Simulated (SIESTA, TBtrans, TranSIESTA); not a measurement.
# Transport through 4 layers of CaO(001) between Li(100) leads, part 4 of 5

Wanted: T(E) and the current-voltage curve of 4 layers of CaO(001) between Li(100) leads. The current runs along the third cell vector; the first and last atoms are layers of the leads.

SIESTA 5.4.2, TranSIESTA 5.4.2 and TBtrans 5.4.2; PBEsol, numerical atomic orbitals (SZP), PseudoDojo norm-conserving files converted to PSML; Green functions with half-infinite leads (the session's first sound run).

So far, conductance (G₀): step 4 (transmission at zero bias, case first run) 0.00281. Also open channels of the lead: step 4 1.23.

### 5. The open system under bias

This step: PBEsol, numerical atomic orbitals (SZP), PseudoDojo norm-conserving files converted to PSML; open system by non-equilibrium Green functions (TranSIESTA 5.4.2).

The lower lead's level is set to -0.15 eV and the upper one's to +0.15 eV. The run starts from the density of the voltage before, since a large jump in bias often fails to converge.

DEV.fdf

```
SystemLabel DEV
NumberOfAtoms 20
NumberOfSpecies 3
%block ChemicalSpeciesLabel
  1 3 Li
  2 8 O
  3 20 Ca
%endblock ChemicalSpeciesLabel
LatticeConstant 1.0 Ang
%block LatticeVectors
  3.440000 0.000000 0.000000
  0.000000 3.440000 0.000000
  0.000000 0.000000 30.180000
%endblock LatticeVectors
AtomicCoordinatesFormat Ang
%block AtomicCoordinatesAndAtomicSpecies
  0.000000 0.000000 0.860000 1
  1.720000 1.720000 2.580000 1
  0.000000 0.000000 4.300000 1
  1.720000 1.720000 6.020000 1
  0.000000 0.000000 7.740000 1
  1.720000 1.720000 9.460000 1
  1.720000 1.720000 11.460000 2
  0.000000 0.000000 11.460000 3
  0.000000 0.000000 13.880000 2
  1.720000 1.720000 13.880000 3
  1.720000 1.720000 16.300000 2
  0.000000 0.000000 16.300000 3
  0.000000 0.000000 18.720000 2
  1.720000 1.720000 18.720000 3
  0.000000 0.000000 20.720000 1
  1.720000 1.720000 22.440000 1
  0.000000 0.000000 24.160000 1
  1.720000 1.720000 25.880000 1
  0.000000 0.000000 27.600000 1
  1.720000 1.720000 29.320000 1
%endblock AtomicCoordinatesAndAtomicSpecies
XC.Functional GGA
XC.Authors PBEsol
PAO.BasisSize SZP
PAO.EnergyShift 0.01 Ry
PAO.SplitNorm 0.15
Mesh.Cutoff 300 Ry
ElectronicTemperature 300 K
Spin non-polarized
MaxSCFIterations 120
SCF.MustConverge true
SCF.DM.Tolerance 0.002
SCF.H.Tolerance 0.03 eV
TS.SCF.DM.Tolerance 0.0001
TS.SCF.H.Tolerance 3.675e-04 Ry
SCF.Mixer.Method Pulay
SCF.Mixer.Weight 0.05
SCF.Mixer.History 4
WriteMullikenPop 1
PAO.Polarization.NonPerturbative true
%block kgrid.MonkhorstPack
  8 0 0 0.0
  0 8 0 0.0
  0 0 2 0.0
%endblock kgrid.MonkhorstPack
%block TS.Elecs
  Left
  Right
%endblock TS.Elecs
%block TS.Elec.Left
  HS ELEC.TSHS
  DM-init bulk
  chemical-potential Left
  semi-inf-direction -A3
  electrode-position 1
  bulk true
  Eta 0.0001 eV
  Out-of-core true
  tbt.Out-of-core false
%endblock TS.Elec.Left
%block TS.Elec.Right
  HS ELEC.TSHS
  DM-init bulk
  chemical-potential Right
  semi-inf-direction +A3
  electrode-position end -1
  bulk true
  Eta 0.0001 eV
  Out-of-core true
  tbt.Out-of-core false
%endblock TS.Elec.Right
%block TS.ChemPots
  Left
  Right
%endblock TS.ChemPots
%block TS.ChemPot.Left
  mu V/2
  contour.eq
    begin
      C-Left
      T-Left
    end
%endblock TS.ChemPot.Left
%block TS.Contour.C-Left
  part circle
  from -70.0 eV + V/2 to -10 kT + V/2
  points 40
  method g-legendre
%endblock TS.Contour.C-Left
%block TS.Contour.T-Left
  part tail
  from prev to inf
  points 10
  method g-fermi
%endblock TS.Contour.T-Left
%block TS.ChemPot.Right
  mu -V/2
  contour.eq
    begin
      C-Right
      T-Right
    end
%endblock TS.ChemPot.Right
%block TS.Contour.C-Right
  part circle
  from -70.0 eV - V/2 to -10 kT - V/2
  points 40
  method g-legendre
%endblock TS.Contour.C-Right
%block TS.Contour.T-Right
  part tail
  from prev to inf
  points 10
  method g-fermi
%endblock TS.Contour.T-Right
TS.Elecs.Neglect.Principal true
TS.Contours.Eq.Pole 2.5 eV
%block TS.Contours.nEq
  neq
%endblock TS.Contours.nEq
%block TS.Contour.nEq.neq
  part line
  from -|V|/2 - 5 kT to |V|/2 + 5 kT
  delta 0.02 eV
  method mid-rule
%endblock TS.Contour.nEq.neq
Diag.ParallelOverK true
SaveElectrostaticPotential true
DM.UseSaveDM true
SolutionMethod transiesta
TS.Voltage -0.3 eV
TS.SCF.dQ.Converge false
TS.Contours.nEq.Eta 0.005 eV
```

Started as:

```
> OMP_NUM_THREADS=1 mpirun -n 4 siesta DEV.fdf > main.scf-0.3.out
```

Log:

```text
[set-up: chosen lines alone; mixer, timer, moment and ruler lines and repeats of a warning are left out throughout]
                           *  WELCOME TO SIESTA  *
reinit: Reading from file DEV.fdf
reinit: System Label: DEV
Semicore shell(s) with  2 electrons included in the valence for Li
Semicore shell(s) with  8 electrons included in the valence for Ca
# WARNING: This information might be incomplete!
siesta: System type = bulk
initatomlists: Number of atoms, orbitals, and projectors:     20   128   220
redata: Spin configuration                          = none
redata: Mesh Cutoff                                 =   300.0000 Ry
redata: Max. number of SCF Iter                     =      120
Total number of electrons:   100.000000
siesta: k-grid: Number of k-points = 77
Electrode: Left has very few k-points in the semi-infinite direction, at least 20 is recommended.
ts: Voltage                                         =   -0.3000 Volts
ts: Electronic temperature                          =  300.000000 K
ts: Solution method                                 =    BTD
ts:           >> Electrodes <<
ts: >> Left
ts:   Semi-infinite direction for electrode         = negative wrt. E3
ts:   Chemical shift                                =   -0.150000 eV
ts:   Electronic temperature                        =  300.000000 K
ts:   Bulk H, S in electrode region                 =    T
ts: >> Right
ts:   Semi-infinite direction for electrode         = positive wrt. E3
ts:   Chemical shift                                =    0.150000 eV
ts:   Electronic temperature                        =  300.000000 K
ts:   Bulk H, S in electrode region                 =    T
ts:            >> Residual contour <<
ts:    Number of poles                              =   16
ts:    Number of poles                              =   16
ts:          >> Equilibrium contour <<
ts:         >> non-Equilibrium contour <<
 Left principal cell is extending out with 64 elements:
    Atom 4 connects with atom 1
    Orbital 19 connects with orbital 4
    Hamiltonian value: |H(19,1984)|@R=2 =  0.228E-02 eV
    Overlap          :  S(19,1984)|@R=2 = -0.667E-05
 Right principal cell is extending out with 64 elements:
    Atom 1 connects with atom 4
    Orbital 4 connects with orbital 19
    Hamiltonian value: |H(4,2959)|@R=-2 =  0.228E-02 eV
    Overlap          :  S(4,2959)|@R=-2 = -0.667E-05
Attempting to read DM, EDM from TSDE file... Succeeded...
                     *  WELCOME TO TRANSIESTA  *
InitMesh: MESH = 36 x 36 x 320 = 414720
InitMesh: Mesh cutoff (required, used) =   300.000   302.684 Ry
[...]
transiesta: Charge distribution, target =    100.00000
Total charge                  [Q]  :    100.00448
Device                        [D]  :     75.55057
Left                          [E1] :    11.39651
Left                 / device [C1] :     0.52872
Right                         [E2] :    11.39651
Right                / device [C2] :     0.52868
Other                         [O]  :      0.60349
Excess charge                [dQ]  :  4.47820E-03
ts-q:         D        E1        C1        E2        C2         dQ
ts-q:    75.557    11.397     0.266    11.397     0.600 -0.181E+00
[...]
iscf     Eharris(eV)        E_KS(eV)     FreeEng(eV)     dDmax    Ef(eV) dHmax(eV)
ts-scf:    1    -8458.683396    -8471.263170    -8471.263170  0.038542 -6.140451 17.356106
ts-q:   138.981    11.397     0.742    11.397  -125.478 -0.624E+02
ts-scf:    2   193108.855794    56174.156747    56174.156747 45.140037 -6.140451**********
ts-q:    76.429    11.397     0.697    11.397     0.696  0.122E+01
ts-scf:    3    -8642.585058    -8485.521879    -8485.521879 45.062640 -6.140451 10.143568
ts-q:    76.041    11.397     0.632    11.397     0.664  0.734E+00
ts-scf:    4    -8479.668295    -8483.084651    -8483.084651  0.063413 -6.140451 10.989100
ts-q:    75.778    11.397     0.451    11.397     0.641  0.266E+00
ts-scf:    5    -8470.406534    -8477.473001    -8477.473001  0.040218 -6.140451 14.121046
ts-q:    75.898    11.397     0.577    11.397     0.654  0.525E+00
ts-scf:    6    -8484.168750    -8481.086548    -8481.086548  0.021469 -6.140451 11.894747
ts-q:   178.810    11.397  -206.157    11.397    -2.232 -0.106E+03
ts-scf:    7   500146.891200   154769.119858   154769.119858 67.111720 -6.140451**********
ts-q:   175.408    11.397  -201.019    11.397     0.128 -0.102E+03
ts-scf:    8   144863.141761   150170.472320   150170.472320  4.055182 -6.140451**********
ts-q:    76.711    11.397     0.738    11.397     0.704  0.155E+01
ts-scf:    9    -8361.546668    -8485.101087    -8485.101087 62.875904 -6.140451 15.834385
ts-q:   160.328    11.397   -38.190    11.397  -134.148 -0.886E+02
ts-scf:   10   163112.766041    44226.191200    44226.191200 52.265097 -6.140451**********
ts-q:    76.694    11.397     0.735    11.397     0.703  0.153E+01
ts-scf:   11    -8702.320888    -8485.336053    -8485.336053 52.269772 -6.140451 15.048877
ts-q:    76.599    11.397     0.679    11.397     0.699  0.137E+01
ts-scf:   12    -8485.569461    -8485.691849    -8485.691849  0.067506 -6.140451 12.448403
ts-q:    76.077    11.397    -0.676    11.397     0.695 -0.508E+00
[... 82 further cycles ...]
ts-scf:   95    -8478.391131    -8478.360413    -8478.360413  0.000574 -6.140451  0.078701
ts-q:    75.548    11.397     0.529    11.397     0.527  0.159E-02
ts-scf:   96    -8478.260441    -8478.311428    -8478.311428  0.000791 -6.140451  0.057194
ts-q:    75.549    11.397     0.529    11.397     0.528  0.293E-02
ts-scf:   97    -8478.349013    -8478.329784    -8478.329784  0.000254 -6.140451  0.035359
ts-q:    75.550    11.397     0.530    11.397     0.528  0.412E-02
ts-scf:   98    -8478.373816    -8478.351406    -8478.351406  0.000278 -6.140451  0.032670
ts-q:    75.549    11.397     0.531    11.397     0.527  0.308E-02
ts-scf:   99    -8478.356192    -8478.354109    -8478.354109  0.000322 -6.140451  0.038778
ts-q:    75.549    11.397     0.530    11.397     0.528  0.388E-02
ts-scf:  100    -8478.356500    -8478.355085    -8478.355085  0.000175 -6.140451  0.042525
ts-q:    75.549    11.397     0.531    11.397     0.528  0.397E-02
ts-scf:  101    -8478.370004    -8478.362512    -8478.362512  0.000182 -6.140451  0.044390
ts-q:    75.549    11.397     0.531    11.397     0.528  0.395E-02
ts-scf:  102    -8478.373581    -8478.368052    -8478.368052  0.000169 -6.140451  0.046408
ts-q:    75.549    11.397     0.531    11.397     0.528  0.415E-02
ts-scf:  103    -8478.379985    -8478.373945    -8478.373945  0.000118 -6.140451  0.041558
ts-q:    75.551    11.397     0.530    11.397     0.528  0.492E-02
ts-scf:  104    -8478.424610    -8478.399019    -8478.399019  0.000716 -6.140451  0.012136
ts-q:    75.550    11.397     0.530    11.397     0.528  0.397E-02
ts-scf:  105    -8478.374862    -8478.387248    -8478.387248  0.000100 -6.140451  0.008655
ts-q:    75.550    11.397     0.530    11.397     0.528  0.421E-02
ts-scf:  106    -8478.386710    -8478.386910    -8478.386910  0.000075 -6.140451  0.003486
SCF Convergence by DM+H criterion
max |DM_out - DM_in|         :     0.0000745977
max |H_out - H_in|      (eV) :     0.0034864579
     Q(TS) - Q(dev)          :     0.0042068560
SCF cycle converged after 106 iterations
[...]
siesta: E_KS(eV) =            -8334.9468
[...]
Max    0.828285    constrained
[...]
Max    0.828285    constrained
[...]
transiesta: Charge distribution, target =    100.00000
Total charge                  [Q]  :    100.00421
Device                        [D]  :     75.55027
Left                          [E1] :    11.39651
Left                 / device [C1] :     0.52975
Right                         [E2] :    11.39651
Right                / device [C2] :     0.52768
Other                         [O]  :      0.60349
Excess charge                [dQ]  :  4.20686E-03
[...]
siesta: Final energy (eV):
siesta:  Band Struct. =   -2896.937665
siesta:       Kinetic =    4401.210424
siesta:       Hartree =   21814.742941
siesta:         Edftu =       0.000000
siesta:       Eso     =       0.000000
siesta:    Ext. field =       0.000000
siesta:         Exch. =   -1656.919854
siesta:         Corr. =    -125.059313
siesta:     Bulk bias =       0.000000
siesta:   Exch.-corr. =   -1781.979167
siesta:  Ion-electron =  -48966.551038
siesta:       Ion-ion =   16197.630029
siesta:       Ekinion =       0.000000
siesta: D3 dispersion =       0.000000
siesta:         Total =   -8334.946811
ts:         E-dN  =      -0.008320
ts:     Band Stru =   -2003.359080
ts:       Kinetic =    3262.115759
ts:      Ion-elec =  -47970.896471
ts:         Total =   -8478.386910
siesta:         Fermi =      -6.140451
siesta: Atomic forces (eV/Ang):
siesta:      1    0.000002   -0.000009    0.000698
siesta:      2   -0.000002    0.000003    0.035112
siesta:      3   -0.000002    0.000006   -0.031907
siesta:      4   -0.000001    0.000012   -0.067763
siesta:      5   -0.000003    0.000010    0.018713
siesta:      6   -0.000014    0.000041    0.045667
siesta:      7    0.000025   -0.000072   -0.282853
siesta:      8    0.000001   -0.000029   -0.737951
siesta:      9    0.000002   -0.000006   -0.070520
siesta:     10   -0.000026    0.000061   -0.042164
siesta:     11   -0.000002    0.000008   -0.039571
siesta:     12    0.000020   -0.000057    0.148876
siesta:     13   -0.000014    0.000032    0.179122
siesta:     14    0.000003    0.000043    0.828285
siesta:     15    0.000007   -0.000019   -0.024315
siesta:     16    0.000004   -0.000007   -0.026606
siesta:     17   -0.000003   -0.000015    0.051480
siesta:     18    0.000001   -0.000001    0.008629
siesta:     19    0.000004   -0.000005   -0.012312
siesta:     20   -0.000001    0.000002    0.021192
siesta: ----------------------------------------
siesta:    Tot    0.000000   -0.000000    0.001810
[...]
WARNING: BASIS_ENTHALPY and BASIS_HARRIS_ENTHALPY files are deprecated. They will be removed in future releases.
[...]
Mulliken Atomic Populations:
Atom #   charge [q] valence [e]  Species
     1     0.000217    2.999783  Li
     2    -0.002455    3.002455  Li
     3     0.006209    2.993791  Li
     4     0.032899    2.967101  Li
     5     0.017865    2.982135  Li
     6    -0.129306    3.129306  Li
     7    -0.609833    6.609833  O
     8     0.720283    9.279717  Ca
     9    -0.631269    6.631269  O
    10     0.594412    9.405588  Ca
    11    -0.631193    6.631193  O
    12     0.594544    9.405456  Ca
    13    -0.610005    6.610005  O
    14     0.717785    9.282215  Ca
    15    -0.130330    3.130330  Li
    16     0.018064    2.981936  Li
    17     0.033847    2.966153  Li
    18     0.006218    2.993782  Li
    19    -0.002374    3.002374  Li
    20     0.000216    2.999784  Li
--------------------
 Total    -0.004207
[...]
Job completed
Job completed
```

Wall time 5.1 min (4 MPI ranks of Arm Neoverse V1, shared host); peak memory 0.88 GiB.

This step gave:

* excess charge of the open region: 0.00421 e

Electrostatic, planar mean. Table of potential energy less that at 0 V, bias -0.3 V by z:

z (Å), potential energy less that at 0 V, bias -0.3 V (eV) and a bar from the least value:
```
        0     -0.150 
        1     -0.149 
        2     -0.149 #
        3     -0.148 #
        4     -0.148 #
        5     -0.148 #
        6     -0.150 
        7     -0.148 #
        8     -0.148 #
        9     -0.154 
       10     -0.142 #
       11     -0.117 ####
       12     -0.097 ######
       13     -0.060 #########
       14     -0.033 ############
       15     -0.003 ###############
       16      0.031 ##################
       17      0.055 ####################
       18      0.093 ########################
       19      0.115 ##########################
       20      0.137 ############################
       21      0.153 ##############################
       22      0.147 #############################
       23      0.145 #############################
       24      0.147 #############################
       25      0.147 #############################
       26      0.147 #############################
       27      0.148 ##############################
       28      0.149 ##############################
       29      0.150 ##############################
       30      0.151 ##############################
```

The open region is not held to a fixed charge; it ends 0.0042 electron over neutrality, which is small. Between means over 1.5 Å inside either lead (below z = 9.5 and above 20.7 Å) the potential energy changes by 101 % of the bias.

### 6. Transmission and current under bias

This step: PBEsol, numerical atomic orbitals (SZP), PseudoDojo norm-conserving files converted to PSML; open system by non-equilibrium Green functions (TBtrans 5.4.2).

The transmission is formed anew from the Hamiltonian under bias, and the current is its integral weighted by the difference of the leads' Fermi functions.

TBT.fdf

```
TS.Voltage -0.3 eV
%block TBT.k
  14 0 0 0.0
  0 14 0 0.0
  0 0 1 0.0
%endblock TBT.k
%block TBT.Contour.line
  from -1.02 eV to 1.02 eV
  delta 0.04 eV
  method mid-rule
%endblock TBT.Contour.line
TBT.T.Bulk true
TBT.DOS.Gf true
TBT.T.Eig 0
TBT.Elecs.Eta 0.0001 eV
%include DEV.fdf
```

Started as:

```
> OMP_NUM_THREADS=1 mpirun -n 4 tbtrans TBT.fdf > main.tbt-0.3.out
```

Log:

```text
[set-up: chosen lines alone; mixer, timer, moment and ruler lines and repeats of a warning are left out throughout]
                           *  WELCOME TO TBtrans  *
reinit: Reading from file TBT.fdf
reinit: System Label: DEV
tbt: Number of transport k-points = 100
tbt: Electronic temperature (reference)             =  300.0000 K
tbt: Voltage                                        =   -0.3000 Volts
tbt:           >> Electrodes <<
tbt: >> Left
tbt:   Chemical shift                               =   -0.150000 eV
tbt:   Electronic temperature                       =  300.000000 K
tbt:   Electrode self-energy imaginary Eta          =  0.1000E-03 eV
tbt: >> Right
tbt:   Chemical shift                               =    0.150000 eV
tbt:   Electronic temperature                       =  300.000000 K
tbt:   Electrode self-energy imaginary Eta          =  0.1000E-03 eV
ts:              >> TBtrans contour <<
 Left principal cell is extending out with 64 elements:
    Atom 4 connects with atom 1
    Orbital 19 connects with orbital 4
    Hamiltonian value: |H(19,1984)|@R=2 =  0.228E-02 eV
    Overlap          :  S(19,1984)|@R=2 = -0.667E-05
 Right principal cell is extending out with 64 elements:
    Atom 1 connects with atom 4
    Orbital 4 connects with orbital 19
    Hamiltonian value: |H(4,2959)|@R=-2 =  0.228E-02 eV
    Overlap          :  S(4,2959)|@R=-2 = -0.667E-05
Region (12): [A]-device
  [ 5 -- 16 ]
  [ 1 -- 4 ]
  [ 17 -- 20 ]
  [ 12 -- 16 ]
Region (3): [TRI] device region
tbt: [memory] sum of electrode and sparse: 1.926 MB
tbt: Estimated file size of DEV.TBT.nc: 2.556 MB
[...]
Currents (ensure entire Fermi function window):
Left -> Right, V [V] / I [A]: -.300000     V / -.331751E-07 A
Left -> Right, V [V] / P [W]: -.300000     V / -.543457E-08 W
```

Run time: 4.9 s. Hardware: 4 MPI ranks; peak memory 0.17 GiB.

This step gave:

| Property | Result |
| --- | --- |
| current | -6.64e-8 A, both spins |

One spin; bias -0.3 V. Table of transmission by energy, zero at the mean Fermi level:

| energy (eV) | transmission |
| --- | --- |
| -1.000 | 0.00128 |
| -0.920 | 0.00135 |
| -0.880 | 0.00129 |
| -0.800 | 0.00142 |
| -0.720 | 0.00147 |
| -0.640 | 0.00153 |
| -0.600 | 0.00157 |
| -0.520 | 0.00165 |
| -0.440 | 0.00175 |
| -0.360 | 0.00187 |
| -0.320 | 0.00194 |
| -0.240 | 0.00210 |
| -0.160 | 0.00229 |
| -0.120 | 0.00240 |
| -0.040 | 0.00265 |
| 0.000 | 0.00280 |
| 0.040 | 0.00297 |
| 0.120 | 0.00336 |
| 0.160 | 0.00359 |
| 0.240 | 0.00415 |
| 0.320 | 0.00486 |
| 0.360 | 0.00530 |
| 0.440 | 0.00636 |
| 0.520 | 0.00776 |
| 0.600 | 0.00965 |
| 0.640 | 0.0108 |
| 0.720 | 0.0137 |
| 0.800 | 0.0175 |
| 0.880 | 0.0225 |
| 0.920 | 0.0255 |
| 1.000 | 0.0322 |

The current is -66.4 nA for both spins, so I/V is 0.00285 G0. TBtrans prints one spin, half of that. By hand: Landauer's sum over the window from -0.15 to 0.15 eV: T at five even points is 0.00232, 0.00253, 0.00280, 0.00313, 0.00353, Simpson's rule gives a mean of 0.00284, and I ≈ 77.48 µS × 0.00284 × -0.3 V = -66.1 nA, with sharp Fermi edges.

[end of part 4 of 5]

[Logs are printed without paths, hosts, clocks, repeated set-up lines and the standing remarks that a program may print on its own settings, such as how far it seeks lower states.]

[Hosts, paths, dates, database ids (printed as entryN), source tags and the programs' standing remarks are cut or masked in the printed files.]

[The hand estimate by Mott's formula is printed only where it lies within 25 % of the full integral.]
